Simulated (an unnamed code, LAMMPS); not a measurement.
# Molecular dynamics of amorphous 31Ga2O3-69TiO2 (mol %) (116 atoms), part 3 of 3

How do the atoms of amorphous 31Ga2O3-69TiO2 (mol %) (116 atoms) move, and what local order do they keep?

unnamed code; Kohn-Sham DFT, PBEsol, PAW (set soft_2), plane waves.

The cell: 20 Ga, 22 Ti and 74 O. The quench rate of 20 K/ps is many orders above laboratory rates. The starting topology of bonds comes from the classical model. Sampling is at Γ alone, for a cell whose shortest periodic width is 11 Å.

So far. Step 4 (Dynamics started at 900 K): Over the second half of 110 fs the temperature averages 643 K with swings of 32 K r.m.s. The conserved energy stays within 0.10 meV/atom, peak to peak. From first frame to last O has the largest mean square displacement, 0.12 Å² at the end; the farthest move is 0.88 Å. The mean temperature of 643 K lies well off the 900 K of the input: without a thermostat, part of the starting kinetic energy flows into potential energy (about half from a start near a minimum).

## 6. Single point at the last frame

The last frame is solved once more, with the analyses that the dynamics left out.

input.yaml reads:

```yaml
crystal:
  lattice:
    - [11.05068, 0.0, 0.0]
    - [0.0, 11.05068, 0.0]
    - [0.0, 0.0, 11.05068]
  atoms:
    - { symbol: Ga, position: [0.62223, 0.40211, 0.73954] }
    - { symbol: Ga, position: [0.112, 0.98224, 0.57615] }
    - { symbol: Ga, position: [0.32044, 0.43703, 0.34941] }
    - { symbol: Ga, position: [0.41094, 0.88758, 0.15813] }
    - { symbol: Ga, position: [0.35095, 0.51577, 0.64335] }
    - { symbol: Ga, position: [0.87701, 0.53021, 0.6037] }
    - { symbol: Ga, position: [0.71063, 0.5159, 0.02547] }
    - { symbol: Ga, position: [0.63397, 0.15551, 0.86255] }
    - { symbol: Ga, position: [0.94372, 0.77859, 0.44605] }
    - { symbol: Ga, position: [0.89089, 0.36949, 0.13497] }
    - { symbol: Ga, position: [0.15609, 0.77731, 0.00153] }
    - { symbol: Ga, position: [0.56399, 0.06589, 0.61716] }
    - { symbol: Ga, position: [0.58159, 0.61071, 0.52477] }
    - { symbol: Ga, position: [0.1038, 0.55868, 0.47773] }
    - { symbol: Ga, position: [0.95575, 0.57266, 0.90687] }
    - { symbol: Ga, position: [0.37315, 0.26039, 0.79223] }
    - { symbol: Ga, position: [0.62284, 0.89875, 0.94215] }
    - { symbol: Ga, position: [0.09024, 0.34144, 0.66912] }
    - { symbol: Ga, position: [0.92788, 0.27928, 0.89075] }
    - { symbol: Ga, position: [0.78253, 0.52494, 0.34966] }
    - { symbol: Ti, position: [0.9992, 0.30876, 0.3908] }
    - { symbol: Ti, position: [0.80577, 0.23274, 0.63615] }
    - { symbol: Ti, position: [0.85808, 0.0271, 0.0426] }
    - { symbol: Ti, position: [0.66521, 0.21709, 0.17469] }
    - { symbol: Ti, position: [0.21495, 0.75872, 0.29759] }
    - { symbol: Ti, position: [0.36545, 0.9764, 0.87045] }
    - { symbol: Ti, position: [0.11828, 0.48851, 0.17687] }
    - { symbol: Ti, position: [0.28487, 0.18036, 0.54671] }
    - { symbol: Ti, position: [0.87407, 0.05584, 0.36979] }
    - { symbol: Ti, position: [0.84346, 0.92897, 0.68383] }
    - { symbol: Ti, position: [0.5882, 0.90299, 0.38109] }
    - { symbol: Ti, position: [0.1281, 0.73351, 0.71484] }
    - { symbol: Ti, position: [0.07524, 0.16488, 0.11012] }
    - { symbol: Ti, position: [0.5492, 0.62581, 0.24539] }
    - { symbol: Ti, position: [0.36559, 0.83275, 0.57671] }
    - { symbol: Ti, position: [0.8705, 0.74902, 0.1414] }
    - { symbol: Ti, position: [0.22954, 0.48541, 0.88268] }
    - { symbol: Ti, position: [0.556, 0.32852, 0.46237] }
    - { symbol: Ti, position: [0.34421, 0.2526, 0.08509] }
    - { symbol: Ti, position: [0.08245, 0.02656, 0.83452] }
    - { symbol: Ti, position: [0.71376, 0.67904, 0.80366] }
    - { symbol: Ti, position: [0.44931, 0.64285, 0.9667] }
    - { symbol: O, position: [0.00192, 0.95795, 0.45761] }
    - { symbol: O, position: [0.08327, 0.17566, 0.92857] }
    - { symbol: O, position: [0.65971, 0.50944, 0.86149] }
    - { symbol: O, position: [0.24769, 0.86832, 0.16618] }
    - { symbol: O, position: [0.43718, 0.67748, 0.57426] }
    - { symbol: O, position: [0.46557, 0.51172, 0.31377] }
    - { symbol: O, position: [0.29106, 0.3773, 0.18579] }
    - { symbol: O, position: [0.18248, 0.92926, 0.90971] }
    - { symbol: O, position: [0.64938, 0.47371, 0.42757] }
    - { symbol: O, position: [0.45783, 0.93214, 0.00429] }
    - { symbol: O, position: [0.33021, 0.81574, 0.40302] }
    - { symbol: O, position: [0.54118, 0.02743, 0.80283] }
    - { symbol: O, position: [0.73689, 0.06038, 0.6669] }
    - { symbol: O, position: [0.41937, 0.13932, 0.6468] }
    - { symbol: O, position: [0.56932, 0.74754, 0.90204] }
    - { symbol: O, position: [0.5048, 0.20484, 0.11666] }
    - { symbol: O, position: [0.764, 0.4016, 0.6329] }
    - { symbol: O, position: [0.00509, 0.17498, 0.30176] }
    - { symbol: O, position: [0.46668, 0.73051, 0.15728] }
    - { symbol: O, position: [0.86193, 0.38386, 0.3126] }
    - { symbol: O, position: [0.81106, 0.6488, 0.9825] }
    - { symbol: O, position: [0.26063, 0.0372, 0.47461] }
    - { symbol: O, position: [0.72214, 0.35285, 0.11383] }
    - { symbol: O, position: [0.35859, 0.88182, 0.73683] }
    - { symbol: O, position: [0.55003, 0.55408, 0.08466] }
    - { symbol: O, position: [0.06433, 0.33764, 0.13347] }
    - { symbol: O, position: [0.6368, 0.27183, 0.33014] }
    - { symbol: O, position: [0.86389, 0.62118, 0.76526] }
    - { symbol: O, position: [0.38093, 0.29954, 0.43987] }
    - { symbol: O, position: [0.52497, 0.28636, 0.83864] }
    - { symbol: O, position: [0.7393, 0.85508, 0.81197] }
    - { symbol: O, position: [0.08793, 0.7093, 0.38926] }
    - { symbol: O, position: [0.95634, 0.54969, 0.15802] }
    - { symbol: O, position: [0.88217, 0.41396, 0.97256] }
    - { symbol: O, position: [0.26772, 0.52792, 0.50181] }
    - { symbol: O, position: [0.03206, 0.65861, 0.60663] }
    [... 32 atom lines left out ...]
    - { symbol: O, position: [0.7673, 0.87744, 0.08108] }
    - { symbol: O, position: [0.89793, 0.21484, 0.0433] }
    - { symbol: O, position: [0.12771, 0.24122, 0.52906] }
    - { symbol: O, position: [0.68134, 0.06935, 0.99633] }
    - { symbol: O, position: [0.05557, 0.71248, 0.86803] }
    - { symbol: O, position: [0.66302, 0.66139, 0.65879] }
kpoints:
  mp_grid: { grid: [1, 1, 1] }
hamiltonian:
  xc: pbesol
scf:
  occupations: { method: fixed }
output:
  forces: true
  stress: true
  populations: true
  dos:
    method: { smearing: { sigma: 0.08 } }
    de: 0.1
    projected: { site_lists: { Ga: [Ga], O: [O], Ti: [Ti] } }
  eigenvalues: true
  write_density: true
  write_potential: true
  volumetric_format: npy
  elf: true
```

On the command line:

```sh
> dft run input.yaml --threads 4 --pin off --max-ram 8192MiB --backend cpu --events-out ev --progress --plain --runs-dir out
```

Numbers of over 12 decimals in the logs are rounded to 6 here.

What it wrote:

```text
[...]
Crystal: 116 atoms, lattice volume = 1349.482 Å³
Basis set: ecut = 420 eV, 26193 PW (Γ), exchange–correlation on 150×150×150 points (8 copies of the dense FFT grid, shifted against one another)
Bands: 600, of which v1, the nominal top of the filled ones, is band 484 counted from 1 (483 counted from 0)
Symmetry: 1 space group operations
[...]
k-points: 1
[...]
SCF iter   1: F=—  HF=-170878.420824 eV  |F-HF|=—  |Δ(HF+E_count)|=         —  Δρ=1.62e-2  dr2=2.99e0  ethr=1.77e-3  ⟨swp⟩=4.0  Hψ=2014  notcnv=0  defer=112
[...]
SCF iter  14: F=-170877.719952 eV  HF=-170877.719952 eV  |F-HF|=1.68e-8  |Δ(HF+E_count)|=   8.84e-8  Δρ=2.27e-6  dr2=8.41e-8  ethr=1.03e-11  ⟨swp⟩=16.0  Hψ=4420  notcnv=0
SCF 1 converged in 14 iterations: F = -170877.719952 eV  dr2 = 8.41e-8
[...]
SCF converged after 14 iterations
Free energy (F): -170877.719952 eV
[...]
Internal energy: -170877.719952 eV  (E = F + TS)
E sigma→0 (E₀):  -170877.719952 eV
Fermi energy:    7.255281 eV
[...]
--- Forces (eV/Å), atoms counted from 1 ---
  atom   1  Ga     0.44084059    -0.12846675     2.17125154
  atom   2  Ga     1.27755123     0.14966829    -1.37695873
  atom   3  Ga    -0.35524153     0.15625460    -0.42645485
  atom   4  Ga    -0.70910926    -0.14447334    -0.24885110
  atom   5  Ga     0.83480578     0.46634241     0.35601886
  atom   6  Ga    -0.32863720     0.70323232     3.12564950
  atom   7  Ga    -0.87469215    -0.30830904     0.30059655
  atom   8  Ga    -0.84830454    -0.46094139     0.83903897
  atom   9  Ga    -1.38134231     0.43072282    -0.03568172
  atom  10  Ga     0.87382006     0.54340575     0.90725179
  atom  11  Ga     0.79737883     0.34370978    -0.41564472
  atom  12  Ga     0.72349639    -0.20167327     1.62887338
  atom  13  Ga     0.35320469    -0.15830380    -0.58756172
  atom  14  Ga     0.89994702     0.71578243    -0.39282638
[...]
atom 115  O      0.78486621     0.21097801    -0.74266404
  atom 116  O     -0.30556218    -0.41059070    -1.13427081
  max |Σ_I F_I| component: 8.89e-5 eV/Å
--- Stress (GPa, compression-positive) ---
       -1.021010       0.432106      -0.801249
        0.432106      -2.935272      -0.404340
       -0.801249      -0.404340      -1.107033
  P = ⅓ Tr σ = -1.6878 GPa (-16.878 kbar)
--- Band table (eV) ---
[...]
--- Löwdin populations: 116 sites ---
  site symbol       q [e]
     0     Ga     12.0366
     1     Ga     12.1201
     2     Ga     12.1015
[...]
115      O      6.5240
  spilling = 0.003650 (of n_electrons = 968.000000)
```

It took 46 s on 4 threads of Arm Neoverse V2, shared host; peak memory 2.3 GiB; 3 min of CPU time.

Read from the output:

- free energy: -170877.7200 eV
- free energy per atom: -1473.0838 eV/atom
- SCF cycles: 14
- pressure: -1.688 GPa
- r.m.s. force component: 1.032 eV/Å
- longest force: 4.348 eV/Å
- Fermi energy: 7.255 eV
- gap (highest filled to lowest empty level): 1.858 eV
- spilling of the projection: 0.00365

Neighbours are counted within 2.64 Å (O-Ti), 2.50 Å (O-Ga), the cutoffs taken from the dynamics.

Length of the force by element and coordination:

| element | coordination | atoms | mean length of the force (eV/Å) | spread | least | most |
| --- | --- | --- | --- | --- | --- | --- |
| Ga | all | 20 | 1.48 | 0.725 | 0.577 | 3.22 |
| Ga | 4 | 3 | 1.59 | 0.829 | 0.765 | 2.72 |
| Ga | 5 | 11 | 1.60 | 0.741 | 0.635 | 3.22 |
| Ga | 6 | 6 | 1.22 | 0.549 | 0.577 | 2.22 |
| O | all | 74 | 1.49 | 0.769 | 0.171 | 4.16 |
| O | 2 | 16 | 1.28 | 0.619 | 0.372 | 2.61 |
| O | 3 | 45 | 1.55 | 0.709 | 0.171 | 2.93 |
| O | 4 | 13 | 1.53 | 1.04 | 0.409 | 4.16 |
| Ti | all | 22 | 2.00 | 0.959 | 0.551 | 4.35 |
| Ti | 4 | 2 | 2.60 | 0.0595 | 2.54 | 2.66 |
| Ti | 5 | 12 | 2.32 | 0.972 | 1.05 | 4.35 |
| Ti | 6 | 8 | 1.37 | 0.684 | 0.551 | 2.64 |

Löwdin charges by element and coordination (they lack the spilled electrons, 0.030 e an atom on average):

| element | coordination | atoms | mean charge (e) | spread | least | most |
| --- | --- | --- | --- | --- | --- | --- |
| Ga | all | 20 | 0.928 | 0.026 | 0.880 | 0.969 |
| Ga | 4 | 3 | 0.947 | 0.0093 | 0.934 | 0.956 |
| Ga | 5 | 11 | 0.932 | 0.0288 | 0.880 | 0.969 |
| Ga | 6 | 6 | 0.913 | 0.0166 | 0.884 | 0.930 |
| O | all | 74 | -0.610 | 0.0448 | -0.688 | -0.467 |
| O | 2 | 16 | -0.564 | 0.0453 | -0.631 | -0.467 |
| O | 3 | 45 | -0.617 | 0.0315 | -0.679 | -0.552 |
| O | 4 | 13 | -0.645 | 0.0382 | -0.688 | -0.550 |
| Ti | all | 22 | 1.37 | 0.0286 | 1.32 | 1.45 |
| Ti | 4 | 2 | 1.39 | 0.0108 | 1.38 | 1.40 |
| Ti | 5 | 12 | 1.37 | 0.0331 | 1.32 | 1.45 |
| Ti | 6 | 8 | 1.36 | 0.0214 | 1.33 | 1.40 |

Density of states as counts of states in windows of 1 eV (from the Fermi level), total and the larger projections:

| from (eV) | to (eV) | total | O p | Ti d |
| --- | --- | --- | --- | --- |
| -10 | -8 | 0.0 | 0.0 | 0.0 |
| -8 | -7 | 4.1 | 2.4 | 0.2 |
| -7 | -6 | 24.0 | 14.6 | 1.4 |
| -6 | -5 | 24.8 | 16.6 | 2.3 |
| -5 | -4 | 66.5 | 48.2 | 9.3 |
| -4 | -3 | 82.3 | 62.6 | 12.1 |
| -3 | -2 | 93.9 | 76.6 | 10.9 |
| -2 | -1 | 90.5 | 79.9 | 6.4 |
| -1 | 0 | 57.2 | 52.7 | 2.7 |
| 0 | 1 | 0.8 | 0.7 | 0.0 |
| 1 | 2 | 2.6 | 0.2 | 2.3 |
| 2 | 3 | 35.8 | 4.0 | 28.5 |
| 3 | 4 | 75.6 | 11.8 | 56.6 |
| 4 | 5 | 55.2 | 11.7 | 34.4 |

The curve was stored every 0.10 eV, coarse against its broadening of 0.08 eV, so these counts are rough.

With fixed occupations the program's Fermi level is the highest filled level; weight inside the gap is the broadening of levels at its edges.

Between -26 and -10 eV lie 348 more states.

The stored curve holds about 792 of the 968 electrons; the rest, give or take the few that broadening carries across the Fermi level, lie in deeper levels below its range.

The levels nearest the highest filled one (over half full), pooled over k-points and spins:

| level less the highest filled one (eV) | occupation |
| --- | --- |
| -0.351 | 2 |
| -0.292 | 2 |
| -0.255 | 2 |
| -0.203 | 2 |
| -0.0831 | 2 |
| 0 | 2 |
| 1.86 | 0 |
| 2.05 | 0 |
| 2.18 | 0 |
| 2.25 | 0 |
| 2.31 | 0 |
| 2.37 | 0 |

Valence density in the bc plane at fractional x = 0.088, with atoms of Ga and Ti and O within 0.2 Å of it. It is the smooth field of the valence electrons, not physical close to the nuclei.

Ten steps, logarithmic in the rise over the least value, from '_' (0 e/Å³) to '@' (30 e/Å³), each cell a mean:
```
______::==++==--..__________..--====::..__....::::..__________
......--++****==..__________....::........::--::....____......
++++==::==++==::..______..::::....____..::==++==::______....--
####**--..::....______::==**++--..____..::==++==::________::++
****++::____________..::++****==..______..::--::..________..==
----::..____________..::--====::..______..::====::..__......::
..........______..--++++--::..__________..==****==....::::::..
..........______::**@@@@++..__________..::--++++--......::::..
::::....______..::==%%##==..________..::----::::..........::--
##--..______..::::::::::......______..------::..........::++%%
**--..____..--====::..............::::::::::..______....::++##
::..______..--++==::..__......::++##**::....____________..::--
..__________::::::....____....::##@@%%--..::::..________......
______________..........::::::::==++==::--++++==::________....
__________________....::==++==::......::==****++::____________
__________....______..--++**++--..____..::==++==::____________
________........______::--====::________....::..______________
________......__________..::::::..____________________________
__________..______........::==++==::__________________________
______..--==::....--====--==**##**--__________________________
......--**##**--::==**++==--++++==::________..::::..__________
__....==**##**--::--++==::....::::..______..::----::..________
______::==++==......::....__..::----..______::----::..________
______..::::::..____________..--++==--..____..::::::..________
```
Columns run along b (11.1 Å), rows up along c (11.1 Å). Atoms in or near the plane, at fractional coordinates: Ga at (0.56, 0.48), Ga at (0.34, 0.67), Ti at (0.16, 0.11), Ti at (0.03, 0.83), O at (0.18, 0.93), O at (0.71, 0.39), O at (0.44, 0.81), O at (0.43, 0.35).

Electrostatic potential energy in the bc plane at fractional x = 0.088, with atoms of Ga and Ti and O within 0.2 Å of it. With pseudopotentials it is smooth inside the atoms' cores, unlike the true potential.

Ten even steps from '0' (-31 eV) to '9' (14 eV), each cell a mean:
```
9898413799999997348998755688999
6677100599999999889997677889987
1136413799999889999982038999874
0004889999983016999982138999851
0015899999981005999987567899862
3357999987775348999874224789876
8889999864335789999862002688888
8899999853433689999873113788887
4689999863334689999866667898754
3479999876556888888756889988533
3479996237888887655788999998533
5689995127999875333479999998754
8999999778889874333478899999988
9999999887788776433562148999999
9999999876663127767840017999999
9999999887760006899973258999999
9999999988885348899999888899999
9999999999998766789999988999999
9998888899987521258999999999999
9986434786346300037999999999999
9873000472004410258999998999999
9862000375237866689999865899999
9985213689999998679999865789999
9988767899999995127998754578999
```
Columns run along b (11.1 Å; values clipped at the 3rd and 97th percentile), rows up along c (11.1 Å). Atoms in or near the plane, at fractional coordinates: Ga at (0.56, 0.48), Ga at (0.34, 0.67), Ti at (0.16, 0.11), Ti at (0.03, 0.83), O at (0.18, 0.93), O at (0.71, 0.39), O at (0.44, 0.81), O at (0.43, 0.35).

Mean Löwdin charges: Ga +0.93, O -0.61, Ti +1.37 e (they miss 0.36 % of the electrons, so they add up to more than the cell's charge). The largest share in the top eV of filled states is O p (93 % of the projected weight), and in the lowest eV of empty states Ti d (82 % of the projected weight).

The surroundings of O79, which has 2 bonded neighbours where the commonest count for O is 3, nearest first, numbered as they follow in the input and with coordinates relative to it.

| atom | x | y | z | distance (Å) | bonds | Löwdin charge (e) | Fx | Fy | Fz (eV/Å) |
| --- | --- | --- | --- | --- | --- | --- | --- | --- | --- |
| O79 | 0.00 | 0.00 | 0.00 | 0.00 | 2 | -0.57 | 0.26 | 0.26 | -0.68 |
| Ti42 | 0.51 | 1.34 | 1.08 | 1.79 | 5 | 1.36 | 1.27 | -0.53 | 1.02 |
| Ti37 | -1.92 | -0.40 | 0.15 | 1.97 | 6 | 1.37 | 0.24 | 0.19 | 0.59 |
| O102 | -1.24 | -2.00 | 0.79 | 2.48 | 3 | -0.58 | 0.07 | 0.08 | 1.12 |
| O97 | -1.70 | 1.06 | -1.54 | 2.53 | 3 | -0.63 | -1.05 | 0.01 | 0.64 |
| O110 | -1.18 | 1.90 | 1.23 | 2.55 | 2 | -0.61 | -0.01 | 0.48 | -0.20 |
| Ga5 | -0.58 | -0.07 | -2.50 | 2.56 | 5 | 0.93 | 0.83 | 0.47 | 0.36 |
| O45 | 2.83 | -0.14 | -0.09 | 2.84 | 3 | -0.66 | -0.03 | 0.71 | -0.42 |

The column of bonds counts only the pairs O-Ti within 2.64 Å, O-Ga within 2.50 Å; other neighbours, such as metal atoms beside each other in a compound, aren't counted, and periodic images can show an atom twice.

## 7. Outcome

```yaml
mean_temperature_second_half: 643.1 K
temperature_swing_second_half: 32.09 K
slope_of_the_conserved_energy_against_time_by_least_squares: 0.0484 meV/atom/ps
free_energy_per_atom: -1473.0838 eV/atom
pressure: -1.688 GPa
r_m_s_force_component: 1.032 eV/Å
spacing_of_highest_filled_and_lowest_empty_level: 1.858 eV
wall_time_of_the_3_dft_runs: 31 min
```

In words: Over the second half of 110 fs the temperature averages 643 K with swings of 32 K r.m.s. The conserved energy stays within 0.10 meV/atom, peak to peak. The mean temperature of 643 K lies well off the 900 K of the input: without a thermostat, part of the starting kinetic energy flows into potential energy (about half from a start near a minimum). The count of bonds goes from 224 in the first frame to 219 in the last, by one set of cutoffs: 13 pairs passed out of them and 8 came within. The run spans 0.11 ps, too short for its means to be equilibrium values. Counting bonds as in the table, 55 % of Ga atoms have 5, 61 % of O atoms have 3 and 55 % of Ti atoms have 5 bonded neighbours. Counting bonds to Ga alone, not to Ti, 27 % of the oxygens join two of these atoms and 43 % one; 12 % join three; 1 % join four; 16 % join none.

The highest filled and lowest empty levels differ by 1.86 eV (at Γ alone); a semilocal functional tends to put such gaps too low. In a disordered cell it changes from sample to sample, and tail or defect levels can set it.

What to keep in mind: The network of bonds at the start is that of the classical potential that made the cell; in DFT 13 of its 224 bonded pairs passed out of the cutoffs and 8 came within them. The pressure of -1.7 GPa is that of one thermal frame at a volume set beforehand, without the kinetic term.

[Logs are printed without paths, hosts, clocks, repeated set-up lines and the standing remarks that a program may print on its own settings, such as how far it seeks lower states.]

[Hosts, paths, dates, database ids (printed as entryN), source tags and the programs' standing remarks are cut or masked in the printed files.]
